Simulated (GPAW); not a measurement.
Entries from a set of simulations; values are calculated unless marked as measured.

### The basis that the transmission of a B chain with one C atom in line needs

The cell holds 13 atoms: 12 B and 1 C. Its edges and angles: a = 9.000 Å, b = 9.000 Å, c = 19.788 Å, α = 90.0°, β = 90.0°, γ = 90.0°. Regions: left lead, 6 atoms (6 B); channel, 1 atom (1 C); right lead, 6 atoms (6 B). Vacuum lies along a and b. The structure is stacked along c, and the current runs across the ab planes.

- method: GPAW LCAO, PAW setups; Landauer transmission from Green's functions with principal layers (ASE), zero bias (and 1 further level or step)
- program: GPAW 26.7.0
- settings of one run: DZP basis, PBE, grid spacing 0.2 Å, smearing width 0.1 eV, energies (-2, 2, 0.05) eV, broadening 0.0001 eV, 1×1×4 SCF mesh, 18 k-points along the leads, period 6.2 Å, temperature 200 K, bias (0.1, 0.2, 0.5, 1, 1.5, 2) V
- cost: 6 runs, 3.6 min in all on 1 thread of Arm Neoverse N1, shared host (the runs of this entry)
- notes: The geometry was built from estimated bond lengths and not relaxed, so the numbers describe this model structure. The currents use the zero-bias T(E) throughout, which holds only while the bias is small against the distance to the nearest feature.
- conductance: 1.61 G₀
- transmission at the Fermi level, mean of the spins: 1.61
- thermopower: about 0 (under 1.5 μV/K)
- open channels of the lead there: 2

In the dzp basis the junction conducts 1.61 G₀ at 200 K, with T = 1.61 a spin at the Fermi level; the sz basis reaches that conductance within 10 %. The scatterer reflects about 20 % of the incoming channels at the Fermi level.

## The basis that the transmission of a Si chain with a Sn atom on top of one atom needs

The cell holds 12 atoms: 11 Si and 1 Sn. Its edges and angles: a = 9.000 Å, b = 9.000 Å, c = 24.200 Å, α = 90.0°, β = 90.0°, γ = 90.0°. Regions: left lead, 5 atoms (5 Si); channel, 2 atoms (1 Si and 1 Sn); right lead, 5 atoms (5 Si). Vacuum lies along a and b. The structure is stacked along c, and the current runs across the ab planes.

```xyz
12
Lattice="9.0000 0.0000 0.0000 0.0000 9.0000 0.0000 0.0000 0.0000 24.2000" Properties=species:S:1:pos:R:3
Si    4.5000    4.5000    1.1000
Si    4.5000    4.5000    3.3000
Si    4.5000    4.5000    5.5000
Si    4.5000    4.5000    7.7000
Si    4.5000    4.5000    9.9000
Si    4.5000    4.5000   12.1000
Sn    6.8696    4.5000   12.1000
Si    4.5000    4.5000   14.3000
Si    4.5000    4.5000   16.5000
Si    4.5000    4.5000   18.7000
Si    4.5000    4.5000   20.9000
Si    4.5000    4.5000   23.1000
```

| Property | Result |
| --- | --- |
| method | GPAW LCAO, PAW setups; Landauer transmission from Green's functions with principal layers (ASE), zero bias (and 1 further level or step) |
| program | GPAW 26.7.0 |
| settings of one run | DZP basis, PBE, grid spacing 0.2 Å, smearing width 0.1 eV, energies (-2, 2, 0.05) eV, broadening 0.0001 eV, 1×1×3 SCF mesh, 17 k-points along the leads, period 6.6 Å, temperature 300 K, bias (0.1, 0.2, 0.5, 1, 1.5, 2) V |
| cost | 6 runs, 4.9 min in all on 1 thread of Arm Neoverse N1, shared host (the runs of this entry) |
| notes | The geometry was built from estimated bond lengths and not relaxed, so the numbers describe this model structure. Spin-orbit coupling is left out, which matters for the heavy atoms here. The currents use the zero-bias T(E) throughout, which holds only while the bias is small against the distance to the nearest feature. |
| conductance | 2.62 G₀ |
| transmission at the Fermi level, mean of the spins | 2.62 |
| thermopower | about 0 (under 1.5 μV/K) |
| open channels of the lead there | 3 |

In the dzp basis the junction conducts 2.62 G₀ at 300 K, with T = 2.62 a spin at the Fermi level; the sz basis reaches that conductance within 10 %. The scatterer reflects about 13 % of the incoming channels at the Fermi level.

[Logs are printed without paths, hosts, clocks, repeated set-up lines and the standing remarks that a program may print on its own settings, such as how far it seeks lower states.]

[Hosts, paths, dates, database ids (printed as entryN), source tags and the programs' standing remarks are cut or masked in the printed files.]
